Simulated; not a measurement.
InS (GaSe type monolayer), computed twice by G0W0.

The cell holds 4 atoms: 2 In and 2 S. Cell: a = 3.875 Å, b = 3.875 Å, c = 33.600 Å, α = 90.0°, β = 90.0°, γ = 120.0°. Vacuum lies along c.

```xyz
4
Lattice="3.8747 0.0000 0.0000 -1.9373 3.3556 0.0000 0.0000 0.0000 33.6000" Properties=species:S:1:pos:R:3
In    0.0000    2.2371   18.1993
In    0.0000    2.2371   15.4007
S     1.9373    1.1185   19.3935
S     1.9373    1.1185   14.2065
```

The structure was relaxed with PBE-D3(BJ). The runs that relaxed it are not among those shown.

The first (start PBE, 6×6×1 mesh, 350 empty bands, screening to 50 eV, PAW set soft_1 files; 8 threads of Arm Neoverse V2, shared host) gave, on its mesh: starting gap 1.86 eV, G0W0 gap 3.19 eV, mean of 1 + 4πα/V (set by the cell height) 2.00, 97 s.

The second gave: starting gap 1.86 eV, G0W0 gap 3.20 eV, mean of 1 + 4πα/V (set by the cell height) 2.01, 25 s.

Question: What was changed in the input? Choose among start, files, mesh, bands and cutoff, frequency model or another key.

Changed: empty bands from 350 to 146 and screening cutoff (eV) from 50.0 to 28. The starting gap stayed, which rules out the functional and points to the GW step. Other changes could give like numbers; this is the one that was made.

Limits: not at the basis limit; coarse mesh for a sheet; no spin-orbit coupling.

[Paths, hosts, dates, memory and timing lines, banners, echoed tables and standing remarks are left out of the program output.]

[Logs are printed without paths, hosts, clocks, repeated set-up lines and the standing remarks that a program may print on its own settings, such as how far it seeks lower states.]

[Runs of the session that timed out or met a known fault of the program may be left out.]

[Cells called generated may have been cut or substituted from an entry of the Crystallography Open Database or the Materials Project.]

[Hosts, paths, dates, database ids (printed as entryN), source tags and the programs' standing remarks are cut or masked in the printed files.]
